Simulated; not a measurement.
# Br on Zr(0001): change of the work function, part 3 of 6

Aim: the work function of Zr(0001) at several coverages of Br (fcc site), and the dipole that each adsorbate carries.

Plane-wave DFT, RPBE, built-in PAW (the session's first sound run).

So far, work function, upper face (eV): step 2 (the clean slab) 4.05; step 3 (37 atoms, coverage 0.111 ML, cell 3x3) 4.00.

**4. The covered slab, k-mesh 6×6×1, coverage 0.25 ML**

System of this step: Br/Zr(0001). The cell holds 17 atoms: 16 Zr and 1 Br. Cell: a = 6.460 Å, b = 6.460 Å, c = 28.229 Å, α = 90.0°, β = 90.0°, γ = 60.0°. Vacuum lies along c.

Another coverage, to see how the dipoles act on each other as their distance changes.

Contents of input.yaml:

```yaml
crystal:
  lattice:
    - [6.46, 0.0, 0.0]
    - [3.23, 5.5945241084, 0.0]
    - [0.0, 0.0, 28.2287983172]
  atoms:
    - { symbol: Zr, position: [0.3333333333, 0.3333333333, 0.3188233484] }
    - { symbol: Zr, position: [0.0, 0.0, 0.4099605966] }
    - { symbol: Zr, position: [0.3333333333, 0.3333333333, 0.5060822988] }
    - { symbol: Zr, position: [0.0, 0.0, 0.5935628877] }
    - { symbol: Zr, position: [0.3333333333, 0.8333333333, 0.3188233484] }
    - { symbol: Zr, position: [0.0, 0.5, 0.4099605966] }
    - { symbol: Zr, position: [0.3333333333, 0.8333333333, 0.5060822988] }
    - { symbol: Zr, position: [0.0, 0.5, 0.5935628877] }
    - { symbol: Zr, position: [0.8333333333, 0.3333333333, 0.3188233484] }
    - { symbol: Zr, position: [0.5, 0.0, 0.4099605966] }
    - { symbol: Zr, position: [0.8333333333, 0.3333333333, 0.5060822988] }
    - { symbol: Zr, position: [0.5, 0.0, 0.5935628877] }
    - { symbol: Zr, position: [0.8333333333, 0.8333333333, 0.3188233484] }
    - { symbol: Zr, position: [0.5, 0.5, 0.4099605966] }
    - { symbol: Zr, position: [0.8333333333, 0.8333333333, 0.5060822988] }
    - { symbol: Zr, position: [0.5, 0.5, 0.5935628877] }
    - { symbol: Br, position: [0.1666666667, 0.1666666667, 0.6811766516] }
kpoints:
  mp_grid: { grid: [6, 6, 1] }
hamiltonian:
  xc: rpbe
scf:
  occupations: { method: fermi_dirac, width: 0.1 }
  convergence: { dr2_threshold: 1.0e-08 }
efield:
  axis: 3
  dipole_correction: true
  ramp_position: 0.97
  ramp_width: 0.06
relax:
  f_tol: 0.02
  max_steps: 60
  constraints: [{ sites: [0, 1, 4, 5, 8, 9, 12, 13] }]
output:
  bader: true
  dos: { projected: true, e_range: [-8, 4] }
  write_potential: true
  write_density: true
  volumetric_format: npy
  elf: true
```

Started as:

```console
dft run input.yaml --threads 4 --pin off --max-ram 12288MiB --backend cpu --events-out ev --progress --plain --runs-dir out
```

Numbers of over 12 decimals in the logs are rounded to 6 here.

What it wrote:

```text
[...]
Crystal: 17 atoms, lattice volume = 1020.206 Å³
Basis set: ecut = 420 eV, 19943 PW (Γ), exchange–correlation on 90×90×384 points (8 copies of the dense FFT grid, shifted against one another)
Bands: 120, of which v1, the nominal top of the filled ones, is band 100 counted from 1 (99 counted from 0)
Symmetry: 6 space group operations
[...]
k-points: 7 of 36 (time reversal used)
[...]
SCF iter   1: F=—  HF=-69836.360905 eV  |F-HF|=—  |Δ(HF+E_count)|=         —  Δρ=5.83e-3  dr2=6.77e0  ethr=1.77e-3  p=-0.036 e·Å  D=-6.41e-3 V/Å  ΔV_dip=0.18 eV  dr2_dipole=1.47e0  V_vac-E_F(+/−)=4.15/3.97 eV  ⟨swp⟩=9.4  Hψ=4046  notcnv=0
[...]
SCF iter  10: F=-69836.239515 eV  HF=-69836.239515 eV  |F-HF|=4.22e-10  |Δ(HF+E_count)|=   1.40e-8  Δρ=3.54e-7  dr2=4.45e-9  ethr=5.03e-12  p=-0.056 e·Å  D=-9.89e-3 V/Å  ΔV_dip=0.28 eV  dr2_dipole=8.17e-10  V_vac-E_F(+/−)=4.33/4.05 eV  ⟨swp⟩=10.3  Hψ=6336  notcnv=0
SCF 1 converged in 10 iterations: F = -69836.239515 eV  dr2 = 4.45e-9
[...]
relax step   1: F+E_penalty+E_count = -69836.23951459 eV  Δ(F+E_penalty+E_count) = +0.000e0 eV  max|allowed force component| = 1.159e0 eV/Å  Δτ_max = 0.0000 Å  (10 SCF iters, accepted)
[...]
SCF iter   1: F=—  HF=-69836.709134 eV  |F-HF|=—  |Δ(HF+E_count)|=         —  Δρ=5.71e-3  dr2=2.65e0  ethr=9.47e-4  p=-0.056 e·Å  D=-9.89e-3 V/Å  ΔV_dip=0.28 eV  dr2_dipole=5.42e-1  V_vac-E_F(+/−)=4.35/4.07 eV  ⟨swp⟩=1.4  Hψ=3026  notcnv=0
[...]
eigensolver tolerance schedule calibrated: the retry pair's looser diagonalisation under-reported the residual by θ = 0.29 (0.56/decade); ethr = c·dr2/N_el runs at the constant in force after the calibration composes with the one it found (an armed cap, an earlier calibration), c = 3.2e-3
[...]
SCF iter   2: F=—  HF=-69836.540606 eV  |F-HF|=—  |Δ(HF+E_count)|=   1.69e-1  Δρ=2.66e-3  dr2=2.35e-1  ethr=4.22e-5  p=-0.015 e·Å  D=-2.69e-3 V/Å  ΔV_dip=0.08 eV  dr2_dipole=2.21e-3  V_vac-E_F(+/−)=4.13/4.05 eV  ⟨swp⟩=3.1  Hψ=2088  notcnv=0
[...]
SCF iter  10: F=-69836.518772 eV  HF=-69836.518772 eV  |F-HF|=1.37e-9  |Δ(HF+E_count)|=   2.60e-8  Δρ=5.21e-7  dr2=6.61e-9  ethr=1.00e-12  p=-0.009 e·Å  D=-1.56e-3 V/Å  ΔV_dip=0.04 eV  dr2_dipole=2.18e-10  V_vac-E_F(+/−)=4.09/4.05 eV  ⟨swp⟩=10.4  Hψ=6086  notcnv=0
SCF 2 converged in 10 iterations: F = -69836.518772 eV  dr2 = 6.61e-9
relax step   2: F+E_penalty+E_count = -69836.51877216 eV  Δ(F+E_penalty+E_count) = -2.793e-1 eV  max|allowed force component| = 5.123e-1 eV/Å  Δτ_max = 0.1946 Å  (10 SCF iters, accepted)
[...]
SCF iter  10: F=-69836.564397 eV  HF=-69836.564397 eV  |F-HF|=2.17e-9  |Δ(HF+E_count)|=   1.16e-8  Δρ=2.50e-7  dr2=1.82e-9  ethr=5.03e-12  p=0.029 e·Å  D=5.21e-3 V/Å  ΔV_dip=-0.15 eV  dr2_dipole=2.61e-10  V_vac-E_F(+/−)=3.90/4.05 eV  ⟨swp⟩=9.4  Hψ=6061  notcnv=0
SCF 3 converged in 10 iterations: F = -69836.564397 eV  dr2 = 1.82e-9
relax step   3: F+E_penalty+E_count = -69836.56439688 eV  Δ(F+E_penalty+E_count) = -4.562e-2 eV  max|allowed force component| = 2.306e-1 eV/Å  Δτ_max = 0.1978 Å  (10 SCF iters, accepted)
[...]
relax step   4: F+E_penalty+E_count = -69836.56974642 eV  Δ(F+E_penalty+E_count) = -5.350e-3 eV  max|allowed force component| = 4.623e-2 eV/Å  Δτ_max = 0.0615 Å  (8 SCF iters, accepted)
[...]
relax step   5: F+E_penalty+E_count = -69836.56992541 eV  Δ(F+E_penalty+E_count) = -1.790e-4 eV  max|allowed force component| = 2.245e-2 eV/Å  Δτ_max = 0.0106 Å  (8 SCF iters, accepted)
SCF iter   1: F=—  HF=-69836.571012 eV  |F-HF|=—  |Δ(HF+E_count)|=         —  Δρ=4.28e-4  dr2=3.84e-2  ethr=2.50e-4  p=0.022 e·Å  D=3.82e-3 V/Å  ΔV_dip=-0.11 eV  dr2_dipole=6.52e-3  V_vac-E_F(+/−)=3.94/4.05 eV  ⟨swp⟩=1.6  Hψ=1046  notcnv=0
[...]
SCF iter   8: F=-69836.570248 eV  HF=-69836.570248 eV  |F-HF|=3.07e-9  |Δ(HF+E_count)|=   5.65e-9  Δρ=1.83e-7  dr2=7.01e-10  ethr=5.03e-12  p=0.022 e·Å  D=3.83e-3 V/Å  ΔV_dip=-0.11 eV  dr2_dipole=3.07e-12  V_vac-E_F(+/−)=3.94/4.05 eV  ⟨swp⟩=9.3  Hψ=5405  notcnv=0
SCF 6 converged in 8 iterations: F = -69836.570248 eV  dr2 = 7.01e-10
relax step   6: F+E_penalty+E_count = -69836.57024828 eV  Δ(F+E_penalty+E_count) = -3.229e-4 eV  max|allowed force component| = 3.358e-3 eV/Å  Δτ_max = 0.0070 Å  (8 SCF iters, accepted)
[...]
SCF converged after 8 iterations
Free energy (F): -69836.570248 eV
[...]
Internal energy: -69835.718459 eV  (E = F + TS)
E sigma→0 (E₀):  -69836.144353 eV
Entropy (-TS):   -0.851790 eV (-50.105 meV/atom)
Fermi energy:    2.971623 eV
Dipole field:    D = 0.003828 V/Å  (p = 0.021581 e·Å, saw-weighted, corrected)
Work function:   Φ+ = 3.9427 eV   Φ− = 4.0508 eV
[...]
--- Forces (eV/Å), atoms counted from 1 ---
  atom   1  Zr     0.00370286     0.00213785     0.35050211
  atom   2  Zr     0.03770599     0.02176956    -0.33400802
  atom   3  Zr    -0.00028643    -0.00016537    -0.00124340
  atom   4  Zr     0.00015732     0.00009083    -0.00003333
  atom   5  Zr     0.00000000    -0.00427569     0.35050211
  atom   6  Zr    -0.00000000    -0.04353912    -0.33400802
  atom   7  Zr     0.00000000     0.00033074    -0.00124340
  atom   8  Zr     0.00000000    -0.00018165    -0.00003333
  atom   9  Zr    -0.00370286     0.00213785     0.35050211
  atom  10  Zr    -0.03770599     0.02176956    -0.33400802
  atom  11  Zr     0.00028643    -0.00016537    -0.00124340
  atom  12  Zr    -0.00015732     0.00009083    -0.00003333
  atom  13  Zr     0.00000000    -0.00000000     0.27478468
  atom  14  Zr    -0.00000000     0.00000000    -0.31791751
  atom  15  Zr    -0.00000000    -0.00000000    -0.00335815
  atom  16  Zr     0.00000000    -0.00000000     0.00131750
  atom  17  Br     0.00000000     0.00000000    -0.00048275
  max |Σ_I F_I| component: 4.18e-6 eV/Å
--- Band table (eV; the first three rows and the last of 7) ---
  k-point 0: bands = [... 96 lower, 3.0247, 3.2461, 3.5219, 3.5629, 3.5873, 3.5873, 3.8151, 3.8151, ... 16 higher]
  k-point 1: bands = [... 96 lower, 3.0274, 3.2013, 3.3266, 3.3504, 3.4159, 3.4301, 3.5985, 3.6502, ... 16 higher]
  k-point 2: bands = [... 96 lower, 2.8692, 2.8967, 2.9871, 3.0123, 3.0692, 3.1412, 3.2675, 3.3167, ... 16 higher]
  k-point 6: bands = [... 96 lower, 2.3541, 2.5130, 2.5343, 2.5346, 2.5796, 2.8265, 3.0110, 3.0115, ... 16 higher]
--- Relaxed structure (6 steps of the walk, 6 accepted, 0 SCFs on fresh bases) ---
  F+E_penalty+E_count = -69836.57024828 eV   max|allowed force component| = 3.358e-3 eV/Å
  atoms:
    - { symbol: Zr, position: [0.333333, 0.333333, 0.318823] }
    - { symbol: Zr, position: [2.66671216701714e-17, 2.66671216701714e-17, 0.409961] }
    - { symbol: Zr, position: [0.331281, 0.331281, 0.506716] }
    - { symbol: Zr, position: [-0.00800637, -0.00800637, 0.594759] }
    - { symbol: Zr, position: [0.333333, 0.833333, 0.318823] }
    - { symbol: Zr, position: [0.0, 0.5, 0.409961] }
    - { symbol: Zr, position: [0.331281, 0.837438, 0.506716] }
    - { symbol: Zr, position: [-0.00800637, 0.516013, 0.594759] }
    - { symbol: Zr, position: [0.833333, 0.333333, 0.318823] }
    - { symbol: Zr, position: [0.5, 2.66671216701714e-17, 0.409961] }
    - { symbol: Zr, position: [0.837438, 0.331281, 0.506716] }
    - { symbol: Zr, position: [0.516013, -0.00800637, 0.594759] }
    - { symbol: Zr, position: [0.833333, 0.833333, 0.318823] }
    - { symbol: Zr, position: [0.500000, 0.5, 0.409961] }
    - { symbol: Zr, position: [0.833333, 0.833333, 0.503395] }
    - { symbol: Zr, position: [0.500000, 0.5, 0.592517] }
    - { symbol: Br, position: [0.166667, 0.166667, 0.669040] }
--- Bader charges: 17 sites ---
  site symbol  charge [e]  shift [e] shared [e]
     0     Zr     -0.0586     0.0000    -0.0719
     1     Zr      0.0705     0.0000     0.0620
     2     Zr      0.0748     0.0000     0.0738
     3     Zr      0.1803     0.0000     0.1803
     4     Zr     -0.0586     0.0000    -0.0719
     5     Zr      0.0705     0.0000     0.0620
     6     Zr      0.0747     0.0000     0.0738
     7     Zr      0.1803     0.0000     0.1803
     8     Zr     -0.0586     0.0000    -0.0719
     9     Zr      0.0705     0.0000     0.0620
    10     Zr      0.0748     0.0000     0.0738
    11     Zr      0.1803     0.0000     0.1803
    12     Zr     -0.0542     0.0000    -0.0625
    13     Zr      0.0799     0.0000     0.0713
    14     Zr      0.1603     0.0000     0.1599
    15     Zr     -0.1638     0.0000    -0.1638
    16     Br     -0.7376     0.0001    -0.7376
  maxima off the nuclei: 4, with 0.0857 electrons
[...]
charge, to which what the maxima have on the atom's side is counted
  estimated error of the sums over rays = 5.7e-4 e
```

It took 2.7 min on 4 threads of Arm Neoverse V2, shared host; peak memory 2.9 GiB; 11 min of CPU time.

Relaxation path:

```
step  energy less that of the first step (eV)  largest force component (eV/Å)
   1                                   0.0000                          1.1591
   2                                  -0.2793                          0.5123
   3                                  -0.3249                          0.2306
   4                                  -0.3302                          0.0462
   5                                  -0.3304                          0.0225
   6                                  -0.3307                          0.0034
```

The run keeps the 6 symmetry operations that it works with, so distortions that break them were not tested.

The atoms that moved most (Å):

```
atom      dx      dy      dz  length
Br17   0.000   0.000  -0.343   0.343
 Zr4  -0.078  -0.045   0.034   0.096
Zr12   0.078  -0.045   0.034   0.096
 Zr8   0.000   0.090   0.034   0.096
Zr15   0.000   0.000  -0.076   0.076
Zr16   0.000   0.000  -0.030   0.030
Zr11   0.020  -0.011   0.018   0.029
 Zr7   0.000   0.023   0.018   0.029
```

The relaxed structure:

```xyz
17
Lattice="6.4600 0.0000 0.0000 3.2300 5.5945 0.0000 0.0000 0.0000 28.2288" Properties=species:S:1:pos:R:3
Zr    3.2300    1.8648    9.0000
Zr    0.0000    0.0000   11.5727
Zr    3.2101    1.8534   14.3040
Zr   -0.0776   -0.0448   16.7893
Zr    4.8450    4.6621    9.0000
Zr    1.6150    2.7973   11.5727
Zr    4.8450    4.6851   14.3040
Zr    1.6150    2.8868   16.7893
Zr    6.4600    1.8648    9.0000
Zr    3.2300    0.0000   11.5727
Zr    6.4799    1.8534   14.3040
Zr    3.3076   -0.0448   16.7893
Zr    8.0750    4.6621    9.0000
Zr    4.8450    2.7973   11.5727
Zr    8.0750    4.6621   14.2102
Zr    4.8450    2.7973   16.7260
Br    1.6150    0.9324   18.8862
```

Numbers from this step:

```yaml
energy_at_zero_smearing: -69836.1444 eV
work_function_upper_face: 3.943 eV
work_function_lower_face: 4.051 eV
dipole_along_the_normal: 0.02158 e·Å
step_between_the_vacuum_levels: -0.1080 eV
```

The density of states has structure finer than the step of the table below, so its rows give means over 0.25 eV, whole bins alone (the curve runs from -8 to 1.05 eV). Peaks (eV: height): -4.660: 83.5, -0.900: 39.4, -0.600: 45.6, -0.120: 39.8, 0.000: 60.8, 0.300: 43.9, 0.990: 59.7.

The density of states by energy, zero at the Fermi level; means over each step:

energy (eV), density of states (states/eV a cell) and a bar:
```
    -5.75        0.0 
    -5.50        0.3 
    -5.25        3.9 ####
    -5.00        4.8 #####
    -4.75       16.2 ################
    -4.50        2.1 ##
    -4.25        1.4 #
    -4.00        3.2 ###
    -3.75        2.7 ###
    -3.50        3.3 ###
    -3.25        5.1 #####
    -3.00        5.7 ######
    -2.75       12.1 ############
    -2.50       14.0 #############
    -2.25       20.4 ####################
    -2.00       23.3 ######################
    -1.75       18.2 ##################
    -1.50       14.7 ##############
    -1.25       18.3 ##################
    -1.00       23.6 #######################
    -0.75       24.3 #######################
    -0.50       17.7 #################
    -0.25       20.0 ###################
     0.00       29.7 #############################
     0.25       31.2 ##############################
     0.50       26.4 #########################
     0.75       27.7 ###########################
```

Projected DOS per atom over height of the atomic layer and energy from the Fermi level. Layers: Zr4 Zr4 Zr4 Zr4 Br from below.

Ten even steps from '0' (0.0 states/eV) to '9' (5.1 states/eV), each cell a mean:
```
33330
42230
42230
21120
23320
22220
11110
22320
12210
01100
00000
00000
00000
00008
00009
00003
00000
00000
00000
00000
00000
00000
```
Columns: height of the atomic layer (Å) from 9 to 18.9 (not evenly spaced); rows upwards: energy from the Fermi level (eV) from -7.96 to 1.04.

Valence density in the ca plane at fractional y = 0.000, with atoms of Zr within 0.2 Å of it. It is the smooth field of the valence electrons, not physical close to the nuclei.

Ten steps, logarithmic in the rise over the least value, from '0' (0.0 e/Å³) to '9' (3.9 e/Å³), each cell a mean:
```
34589997433334344799995211000000000000000000
33468985433344334689974210000000000000000000
33345554333454433456643210000000000000000000
43333333334565433344432210000000000000000000
43333333334565433344432210000000000000000000
33345554333454433456653210000000000000000000
33468986433344334689974210000000000000000000
34589997433334344799995211000000000000000000
34689998533334444799995321110000000000000000
33579997433344434689974333221000000000000000
33457764333444433456653444432100000000000000
43334443333555433334333455542100000000000000
43333333334566533333333556543100000000000000
43334443333555433334333455542100000000000000
33457764333444433456653444432100000000000000
33579997433334434689974333221000000000000000
34699998533334444799996321110000000000000000
```
Columns run along c (16.0 Å, from fractional 0.35 to 0.92 of the cell), rows up along a (6.5 Å). Atoms in or near the plane, at fractional coordinates: Zr at (0.41, 0.00), Zr at (0.59, 0.99), Zr at (0.41, 0.50), Zr at (0.59, 0.52).

ELF in the ca plane at fractional y = 0.000, with atoms of Zr within 0.2 Å of it. It is the smooth field of the valence electrons, not physical close to the nuclei.

Ten even steps from '0' (0.00) to '9' (0.87), each cell a mean:
```
63387587246667862684694000000000000000000000
43248873233223442378872000000000000000000000
23222322231122233124421221000000000000000000
13442223421353124432234543100000000000000000
13432223421343124422234443100000000000000000
23223322231222233234422221000000000000000000
43258873233323442378872000000000000000000000
63387587246667762684694000000000000000000000
73486277347778862683594112221000000000000000
53268885245445652488872246654210000000000000
33235652232222233235521589986420000000000000
13322212331233223322113799997521000000000000
13543224431355213443124899998531000000000000
13322212331233223322113799997521000000000000
33225642232122233235421589986420000000000000
53278885245445652488972146654210000000000000
73485177347778862683594012221000000000000000
```
Columns run along c (16.0 Å, from fractional 0.35 to 0.92 of the cell), rows up along a (6.5 Å). Atoms in or near the plane, at fractional coordinates: Zr at (0.41, 0.00), Zr at (0.59, 0.99), Zr at (0.41, 0.50), Zr at (0.59, 0.52).

Electrostatic potential energy in the ca plane at fractional y = 0.000, with atoms of Zr within 0.2 Å of it. With pseudopotentials it is smooth inside the atoms' cores, unlike the true potential.

Values in eV, 9 rows by 16 columns, each cell a mean:
```
  1 -39 -33   2   3   3 -29 -48  -2   6   7   7   7   7   7   7
  2  -3  -2   2  -7   0  -2  -7   4   7   7   7   7   7   7   7
  2   0   1   1 -10   0   1  -2   4   7   7   7   7   7   7   7
  1 -30 -26   2   1   3 -23 -40  -1   6   7   7   7   7   7   7
  0 -49 -43   2   5   3 -35 -54  -4   6   7   7   7   7   7   7
  2 -19 -15   2  -2   1  -8 -18   0   3   6   7   7   7   7   7
  2   2   2   2 -12  -3   3   2   1  -4   5   7   7   7   7   7
  2 -10  -8   2  -5   0  -3  -9   1   1   6   7   7   7   7   7
  1 -46 -40   2   4   3 -31 -50  -3   5   7   7   7   7   7   7
```
Columns run along c (16.0 Å, from fractional 0.35 to 0.92 of the cell; values clipped at the 3rd and 97th percentile), rows up along a (6.5 Å). Atoms in or near the plane, at fractional coordinates: Zr at (0.41, 0.00), Zr at (0.59, 0.99), Zr at (0.41, 0.50), Zr at (0.59, 0.52).

The relaxation took 6 steps and lowered the energy by 0.33 eV; the largest force on the free atoms ends at 0.0034 eV/Å.

By hand: a sheet of dipoles makes a step −p/(ε₀A) in the electron's potential. With e/ε₀ = 180.95 V·Å, p = 0.02158 e·Å and A = 36.14 Å², that is −180.95 × (0.02158) / 36.14 = -0.108 eV, and the two vacuum levels of the run differ by -0.108 eV.

The covered face has 3.94 eV, -0.11 eV against the clean one; the bare back face has moved by -0.00 eV, a measure of how thin the slab is.

(Part 3 of 6 ends here.)

[Logs are printed without paths, hosts, clocks, repeated set-up lines and the standing remarks that a program may print on its own settings, such as how far it seeks lower states.]

[Hosts, paths, dates, database ids (printed as entryN), source tags and the programs' standing remarks are cut or masked in the printed files.]

[Maps of the electrostatic potential energy from the program leave out the sawtooth potential of an applied field or a dipole correction, so their vacuum need not be flat; planar profiles and work functions include it.]

[The density of states shown here was stored with 400 of the rows of the run's finer table, so its peaks can read low, often by over a quarter, or be missed, and its means over a window can be off by a tenth or more.]
